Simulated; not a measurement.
**Phonons of Zn (P6_3/mmc, 2 atoms in the cell) against volume**

Wanted: Grüneisen parameters and pressure coefficients of the modes of Zn (P6_3/mmc, 2 atoms in the cell).

Program: an electronic-structure code. Level of theory: DFT LDA, scalar-relativistic, plane waves, PAW; PAW set soft_1. Results are calculated unless marked as measured.

The database entry behind the starting cell differs from later determinations by our own check (about 0.3 % long), so it need not match the best structure at ambient conditions.

**1. The structure**

It takes space group P6_3/mmc (No. 194, hexagonal). The conventional cell has a = 2.670 Å, b = 2.670 Å, c = 4.966 Å, α = 90.00°, β = 90.00°, γ = 120.00°. Nearest to Zn lie 12 Zn at 2.67 to 2.92 Å.

**2. A rough relaxation first**

A rough relaxation comes first, because large forces or stress need no tight tolerances yet.

input.yaml

```yaml
crystal:
  lattice:
    - [2.67, 0.0, 0.0]
    - [-1.335, 2.3122878281, 0.0]
    - [0.0, 0.0, 4.966]
  atoms:
    - { symbol: Zn, position: [0.33333333, 0.66666667, 0.25] }
    - { symbol: Zn, position: [0.66666667, 0.33333333, 0.75] }
kpoints:
  mp_grid: { grid: [9, 9, 4] }
hamiltonian:
  xc: lda
  pseudopotentials: { kind: paw, paw: { folder: soft_1 }, xc_functional: pbe }
scf:
  occupations: { method: gaussian, width: 0.1 }
output:
  forces: true
  stress: true
  eigenvalues: true
relax:
  adjacent_minimum: "off"
  f_tol: 0.05
  max_steps: 80
  cell: { stress_tol: 0.5 }
```

Started as:

```
$ dft run input.yaml --threads 4 --pin off --max-ram 10240MiB --backend cpu --events-out ev --progress --plain --runs-dir out
```

Numbers of over 12 decimals in the logs are rounded to 6 here.

Log:

```text
The last accepted step is kept in <dir> (removed where the run ends without a failure and the disk answers)
Engine: dft, aarch64-unknown-linux-gnu
Pseudopotentials: kind: paw
Pseudopotential: Zn, paw, valence charge 12, recommended cutoff 420 eV (normal), soft_1/Zn.paw
Functional definition: SPW92
  exchange = slater_x
  correlation = pw_c
Crystal: 2 atoms, lattice volume = 30.659 Å³
[...]
--- Relaxed structure (4 steps of the walk, 3 accepted, 1 SCFs on fresh bases) ---
  F+E_penalty+E_count = -6492.49736512 eV   max|allowed force component| = 2.776e-16 eV/Å   (the final SCF, on the basis selected at the relaxed cell)
  cell:  # Å, volume = 26.9612 Å³
    - [2.596892, 0, 0]
    - [-1.298446, 2.248974, 0]
    - [0, 0, 4.616377]
  atoms:
    - { symbol: Zn, position: [0.333333, 0.666667, 0.250000] }
    - { symbol: Zn, position: [0.666667, 0.333333, 0.750000] }
[key lines of the parts left out:]
SCF converged after 6 iterations
Free energy (F): -6492.497365 eV
Fermi energy:    12.590174 eV
P = ⅓ Tr σ = -0.3264 GPa (-3.264 kbar)
```

Wall time 2.1 s (4 threads of Arm Neoverse V1, shared host); peak memory 0.29 GiB.

The steps of the relaxation:

```
step  energy less that of the first step (eV)  largest force component (eV/Å)  pressure (GPa)  volume (Å³)
   1                                   0.0000                          0.0000           -8.97        30.66
   2                                  -0.1227                          0.0000           -2.78        27.71
   3                                  -0.1211                          0.0000            3.89        25.93
   4                                  -0.1347                          0.0000           -0.33        26.96
  5*                                  -0.1335                          0.0000           -0.33        26.96
```

Relaxation steps marked * repeat the geometry before them on a plane-wave basis chosen anew for their cell, so energy and pressure can jump there. Relaxation step 3 was tried and not accepted.

The run keeps the 24 symmetry operations that it works with, so distortions that break them were not tested.

| conventional cell, symmetrised | before | after | change |
| --- | --- | --- | --- |
| a (Å) | 2.670 | 2.597 | -2.7 % |
| b (Å) | 2.670 | 2.597 | -2.7 % |
| c (Å) | 4.966 | 4.616 | -7.0 % |
| volume (Å³/atom) | 15.33 | 13.48 | -12.1 % |

Final coordinates:

```
Zn
1.0
     2.59689    0.00000    0.00000
    -1.29845    2.24897    0.00000
     0.00000    0.00000    4.61638
Zn
2
Direct
  0.33333 0.66667 0.25000
  0.66667 0.33333 0.75000
```

This step gave:

| Item | Value |
| --- | --- |
| pressure | -0.3264 GPa |
| volume per atom | 13.48 Å³ |
| gap on the k-mesh | 0 eV |

In this step the volume went from 15.33 to 13.48 Å³/atom.

**3. Bringing the structure to rest**

Harmonic phonons are second derivatives at a point where the forces vanish, and they are wanted at zero stress, so atoms and cell are relaxed first.

input.yaml, the sections that differ from step 2:

```yaml
crystal:
  lattice:
    - [2.596891558, 0.0, 0.0]
    - [-1.298445779, 2.2489740601, 0.0]
    - [0.0, 0.0, 4.616376876]
  atoms:
    - { symbol: Zn, position: [0.3333333333, 0.6666666667, 0.25] }
    - { symbol: Zn, position: [0.6666666667, 0.3333333333, 0.75] }
kpoints:
  mp_grid: { grid: [18, 18, 10] }
output:
  forces: true
  stress: true
  eigenvalues: true
  write_density: true
  write_potential: true
  elf: true
  volumetric_format: npy
relax:
  adjacent_minimum: "off"
  f_tol: 0.005
  max_steps: 80
  cell: { stress_tol: 0.05 }
# hamiltonian, scf: as in step 2
```

Log:

```text
[...]
Crystal: 2 atoms, lattice volume = 26.961 Å³
Basis set: ecut = 420 eV, 537 PW (Γ)
Bands: 16, of which v1, the nominal top of the filled ones, is band 12 counted from 1 (11 counted from 0)
Symmetry: 24 space group operations
[...]
k-points: 222 of 3240
[...]
SCF iter   1: F=—  HF=-6492.847494 eV  |F-HF|=—  |Δ(HF+E_count)|=         —  Δρ=7.36e-2  dr2=1.06e0  ethr=3.10e-3  ⟨swp⟩=5.9  Hψ=21332  notcnv=0
[...]
SCF iter   7: F=-6492.517365 eV  HF=-6492.517365 eV  |F-HF|=3.96e-10  |Δ(HF+E_count)|=   1.17e-7  Δρ=2.57e-6  dr2=8.17e-10  ethr=4.17e-10  ⟨swp⟩=10.2  Hψ=27584  notcnv=0
SCF 1 converged in 7 iterations: F = -6492.517365 eV  dr2 = 8.17e-10
[...]
relax step   1: F+E_penalty+E_count = -6492.51736492 eV  Δ(F+E_penalty+E_count) = +0.000e0 eV  max|allowed force component| = 2.961e-16 eV/Å  Δτ_max = 0.0000 Å  P = -0.274 GPa  Ω = 26.961 Å³  (7 SCF iters, dr2 threshold 1.00e-7 eV, accepted)
Crystal: 2 atoms, lattice volume = 26.942 Å³
[...]
SCF iter   4: F=-6492.517904 eV  HF=-6492.517904 eV  |F-HF|=7.28e-11  |Δ(HF+E_count)|=   2.77e-7  Δρ=7.73e-6  dr2=6.11e-9  ethr=8.33e-10  ⟨swp⟩=7.1  Hψ=24742  notcnv=0
SCF 2 converged in 4 iterations: F = -6492.517904 eV  dr2 = 6.11e-9
relax step   2: F+E_penalty+E_count = -6492.51790405 eV  Δ(F+E_penalty+E_count) = -5.391e-4 eV  max|allowed force component| = 1.850e-16 eV/Å  Δτ_max = 0.0000 Å  P = -0.113 GPa  Ω = 26.942 Å³  energy of the carried Pulay correction = +1.335e-5 eV  (4 SCF iters, dr2 threshold 2.00e-7 eV, accepted)
Crystal: 2 atoms, lattice volume = 26.959 Å³
[...]
SCF iter   4: F=-6492.518753 eV  HF=-6492.518753 eV  |F-HF|=7.14e-9  |Δ(HF+E_count)|=   1.03e-7  Δρ=1.15e-5  dr2=1.43e-8  ethr=8.33e-10  ⟨swp⟩=9.3  Hψ=28869  notcnv=0
SCF 3 converged in 4 iterations: F = -6492.518753 eV  dr2 = 1.43e-8
relax step   3: F+E_penalty+E_count = -6492.51875291 eV  Δ(F+E_penalty+E_count) = -8.489e-4 eV  max|allowed force component| = 9.252e-18 eV/Å  Δτ_max = 0.0000 Å  P = -0.063 GPa  Ω = 26.959 Å³  energy of the carried Pulay correction = +1.486e-5 eV  (4 SCF iters, dr2 threshold 2.00e-7 eV, accepted)
[...]
relax step   4: F+E_penalty+E_count = -6492.52366070 eV  Δ(F+E_penalty+E_count) = -4.908e-3 eV  max|allowed force component| = 3.053e-16 eV/Å  Δτ_max = 0.0000 Å  P = +0.212 GPa  Ω = 26.993 Å³  energy of the carried Pulay correction = +3.169e-5 eV  (4 SCF iters, dr2 threshold 2.00e-7 eV, accepted)
[...]
relax step   5: F+E_penalty+E_count = -6492.53147456 eV  Δ(F+E_penalty+E_count) = -7.814e-3 eV  max|allowed force component| = 6.476e-17 eV/Å  Δτ_max = 0.0000 Å  P = +1.245 GPa  Ω = 27.078 Å³  energy of the carried Pulay correction = +8.185e-5 eV  (5 SCF iters, dr2 threshold 2.00e-7 eV, accepted)
[...]
relax step   6: F+E_penalty+E_count = -6492.53145963 eV  Δ(F+E_penalty+E_count) = +1.493e-5 eV  max|allowed force component| = 9.252e-17 eV/Å  Δτ_max = 0.0000 Å  P = -1.193 GPa  Ω = 27.663 Å³  energy of the carried Pulay correction = -1.504e-4 eV  (5 SCF iters, dr2 threshold 2.00e-7 eV, accepted)
[...]
relax step   7: F+E_penalty+E_count = -6492.53278438 eV  Δ(F+E_penalty+E_count) = -1.325e-3 eV  max|allowed force component| = 1.110e-16 eV/Å  Δτ_max = 0.0000 Å  P = -0.008 GPa  Ω = 27.326 Å³  energy of the carried Pulay correction = -2.655e-5 eV  (5 SCF iters, dr2 threshold 2.00e-7 eV, accepted)
[...]
relax step   8: F+E_penalty+E_count = -6492.53279310 eV  Δ(F+E_penalty+E_count) = -8.724e-6 eV  max|allowed force component| = 4.626e-17 eV/Å  Δτ_max = 0.0000 Å  P = +0.004 GPa  Ω = 27.336 Å³  energy of the carried Pulay correction = -2.776e-5 eV  (4 SCF iters, dr2 threshold 1.91e-8 eV, accepted)
[...]
SCF iter   5: F=-6492.532770 eV  HF=-6492.532770 eV  |F-HF|=5.46e-12  |Δ(HF+E_count)|=  7.28e-11  Δρ=4.98e-7  dr2=1.40e-11  ethr=1.00e-12  ⟨swp⟩=6.5  Hψ=18735  notcnv=0
SCF 9 converged in 5 iterations: F = -6492.532770 eV  dr2 = 1.40e-11
relax step   9: F+E_penalty+E_count = -6492.53276993 eV  Δ(F+E_penalty+E_count) = +2.317e-5 eV  max|allowed force component| = 3.701e-17 eV/Å  Δτ_max = 0.0000 Å  P = +0.012 GPa  Ω = 27.336 Å³  stress off target by 2.23e-2 GPa  SCF on the basis re-selected at this cell (its energy is not comparable with the rows above)  (5 SCF iters)
[...]
SCF converged after 5 iterations
Free energy (F): -6492.532770 eV
[...]
Internal energy: -6492.531672 eV  (E = F + TS)
E sigma→0 (E₀):  -6492.532221 eV
Entropy (-TS):   -0.001098 eV (-0.549 meV/atom)
Fermi energy:    12.242334 eV
[...]
--- Stress (GPa, compression-positive) ---
        0.022285       0.000000       0.000000
        0.000000       0.022285      -0.000000
        0.000000      -0.000000      -0.009514
  P = ⅓ Tr σ = 0.0117 GPa (0.117 kbar)
--- Band table (eV; the first three rows and the last of 222) ---
  k-point 0: bands = [... 8 lower, 4.7361, 4.9634, 4.9634, 7.9892, 8.9824, 25.8204, 29.8160, 31.4303]
  k-point 1: bands = [... 8 lower, 4.7435, 4.9593, 4.9593, 7.1428, 9.9698, 24.7216, 30.9544, 31.4942]
  k-point 2: bands = [... 8 lower, 4.7643, 4.9471, 4.9471, 6.0937, 11.4493, 22.7502, 31.6828, 31.6828]
  k-point 221: bands = [... 8 lower, 4.9389, 4.9389, 13.3250, 13.3250, 14.2192, 14.2192, 14.9235, 14.9235]
--- Relaxed structure (8 steps of the walk, 8 accepted, 1 SCFs on fresh bases) ---
[...]
cell:  # Å, volume = 27.3364 Å³
    - [2.550797, 0, 0]
    - [-1.275399, 2.209055, 1.3791185841133416e-18]
    - [0, 2.830860192614977e-18, 4.851305]
  atoms:
    - { symbol: Zn, position: [0.333333, 0.666667, 0.25] }
    - { symbol: Zn, position: [0.666667, 0.333333, 0.750000] }
```

Elapsed: 14 s, on 4 threads; peak memory 0.39 GiB; 54 s of CPU time.

The steps of the relaxation:

```csv
step,energy less that of the first step (eV),largest force component (eV/Å),pressure (GPa),volume (Å³)
1,0.0000,0.0000,-0.27,26.96
2,-0.0005,0.0000,-0.11,26.94
3,-0.0014,0.0000,-0.06,26.96
4,-0.0063,0.0000,0.21,26.99
5,-0.0141,0.0000,1.25,27.08
6,-0.0141,0.0000,-1.19,27.66
7,-0.0154,0.0000,-0.01,27.33
8,-0.0154,0.0000,0.00,27.34
9*,-0.0154,0.0000,0.01,27.34
```

Relaxation steps marked * repeat the geometry before them on a plane-wave basis chosen anew for their cell, so energy and pressure can jump there.

The run keeps the 24 symmetry operations that it works with, so distortions that break them were not tested.

```csv
"conventional cell, symmetrised",before,after,change
a (Å),2.597,2.551,-1.8 %
b (Å),2.597,2.551,-1.8 %
c (Å),4.616,4.851,+5.1 %
volume (Å³/atom),13.48,13.67,+1.4 %
```

The relaxed structure:

```
Zn
1.0
     2.55080    0.00000    0.00000
    -1.27540    2.20906    0.00000
     0.00000    0.00000    4.85131
Zn
2
Direct
  0.33333 0.66667 0.25000
  0.66667 0.33333 0.75000
```

Numbers from this step:

```yaml
pressure: 0.01169 GPa
volume_per_atom: 13.67 Å³
```

Electrostatic potential energy in the ac plane at fractional y = 0.333, with atoms of Zn within 0.2 Å of it. With pseudopotentials it is smooth inside the atoms' cores, unlike the true potential.

Ten even steps from '_' (-55 eV) to '@' (13 eV):
```
@@@@@@@@@@@@@@@@@@@@@@@@@@
@@@@@@@@@@@@%%##****##%%@@
@@@@@@@@@@%%**++==--==**##
%%@@@@@@@@**==::....::--**
##@@@@@@%%++--________::==
##@@@@@@##++::________..==
##@@@@@@%%++::________..==
%%@@@@@@%%**--..____..--++
%%@@@@@@@@##++--::::--==##
@@@@@@@@@@@@##**++++++##%%
@@@@@@@@@@@@@@%%%%%%%%@@@@
@@@@@@@@@@@@@@@@@@@@@@@@@@
@@@@@@@@@@@@@@@@@@@@@@@@@@
@@@@@@@@@@@@@@@@@@@@@@@@@@
@@@@@@@@@@@@@@@@@@@@@@@@@@
%%%%##%%%%@@@@@@@@@@@@@@@@
%%******##%%@@@@@@@@@@@@@@
##**++++**%%@@@@@@@@@@@@%%
##++++++**##@@@@@@@@@@@@%%
##**++**##%%@@@@@@@@@@@@%%
%%######%%%%@@@@@@@@@@@@@@
@@%%%%%%@@@@@@@@@@@@@@@@@@
@@@@@@@@@@@@@@@@@@@@@@@@@@
@@@@@@@@@@@@@@@@@@@@@@@@@@
@@@@@@@@@@@@@@@@@@@@@@@@@@
```
Columns run along a (2.6 Å; values clipped at the 3rd and 97th percentile), rows up along c (4.9 Å). Atoms in or near the plane, at fractional coordinates: Zn at (0.67, 0.75).

Valence density in the ac plane at fractional y = 0.333, with atoms of Zn within 0.2 Å of it. It is the smooth field of the valence electrons, not physical close to the nuclei.

Ten steps, logarithmic in the rise over the least value, from '_' (0 e/Å³) to '@' (39 e/Å³):
```
__________________________
______________..........__
__________....::----::....
..________..::==++++==--..
..______..::==**%%%%##==::
..______..::==##@@@@%%++--
..______..::==##@@@@%%++::
..______....--++####**==::
__________..::--====--::..
____________....::::....__
________________......____
__________________________
__________________________
__________________________
__________________________
__........________________
............______________
..::::::....____________..
..::::::....____________..
....::::....____________..
..........________________
__________________________
__________________________
__________________________
__________________________
```
Columns run along a (2.6 Å), rows up along c (4.9 Å). Atoms in or near the plane, at fractional coordinates: Zn at (0.67, 0.75).

ELF in the ac plane at fractional y = 0.333, with atoms of Zn within 0.2 Å of it. It is the smooth field of the valence electrons, not physical close to the nuclei.

Values, 24 rows by 13 columns, each cell a mean:
```
0.23 0.25 0.25 0.25 0.24 0.21 0.19 0.18 0.18 0.18 0.18 0.19 0.20
0.22 0.27 0.30 0.28 0.23 0.20 0.18 0.17 0.16 0.16 0.17 0.18 0.19
0.21 0.26 0.32 0.29 0.22 0.19 0.16 0.11 0.08 0.07 0.10 0.14 0.18
0.20 0.25 0.33 0.28 0.21 0.17 0.10 0.03 0.01 0.01 0.02 0.07 0.15
0.19 0.25 0.32 0.28 0.21 0.14 0.05 0.01 0.00 0.00 0.00 0.03 0.11
0.19 0.25 0.32 0.28 0.21 0.13 0.03 0.00 0.00 0.00 0.00 0.02 0.09
0.19 0.25 0.32 0.28 0.21 0.14 0.05 0.01 0.00 0.00 0.00 0.03 0.11
0.20 0.25 0.32 0.28 0.21 0.17 0.09 0.04 0.02 0.01 0.03 0.07 0.15
0.21 0.26 0.32 0.29 0.22 0.19 0.15 0.11 0.08 0.07 0.09 0.14 0.18
0.22 0.26 0.30 0.28 0.23 0.20 0.18 0.17 0.15 0.15 0.16 0.18 0.19
0.23 0.25 0.26 0.25 0.24 0.21 0.19 0.19 0.18 0.18 0.18 0.19 0.20
0.24 0.23 0.23 0.23 0.24 0.23 0.23 0.22 0.21 0.21 0.21 0.22 0.23
0.23 0.21 0.21 0.21 0.22 0.24 0.26 0.27 0.27 0.27 0.27 0.27 0.25
0.22 0.20 0.20 0.20 0.21 0.24 0.28 0.32 0.34 0.34 0.33 0.30 0.25
0.21 0.19 0.19 0.19 0.20 0.23 0.28 0.35 0.39 0.40 0.37 0.30 0.24
0.20 0.18 0.17 0.17 0.19 0.22 0.27 0.35 0.42 0.43 0.38 0.29 0.23
0.19 0.16 0.15 0.15 0.17 0.21 0.26 0.34 0.42 0.45 0.38 0.28 0.22
0.19 0.15 0.14 0.14 0.17 0.20 0.26 0.34 0.42 0.45 0.38 0.27 0.22
0.19 0.16 0.15 0.15 0.17 0.21 0.26 0.34 0.42 0.45 0.38 0.28 0.22
0.20 0.18 0.17 0.17 0.19 0.22 0.27 0.35 0.42 0.44 0.38 0.29 0.23
0.21 0.19 0.19 0.19 0.20 0.23 0.28 0.35 0.39 0.40 0.37 0.30 0.24
0.22 0.20 0.19 0.20 0.21 0.24 0.28 0.32 0.34 0.35 0.33 0.30 0.25
0.23 0.21 0.21 0.21 0.22 0.25 0.27 0.28 0.28 0.28 0.28 0.27 0.26
0.24 0.23 0.22 0.23 0.24 0.24 0.23 0.21 0.21 0.20 0.21 0.22 0.24
```
Columns run along a (2.6 Å), rows up along c (4.9 Å). Atoms in or near the plane, at fractional coordinates: Zn at (0.67, 0.75).

In this step the volume went from 13.48 to 13.67 Å³/atom.

[end of part 1 of 3]

[Logs are printed without paths, hosts, clocks, repeated set-up lines and the standing remarks that a program may print on its own settings, such as how far it seeks lower states.]

[Hosts, paths, dates, database ids (printed as entryN), source tags and the programs' standing remarks are cut or masked in the printed files.]
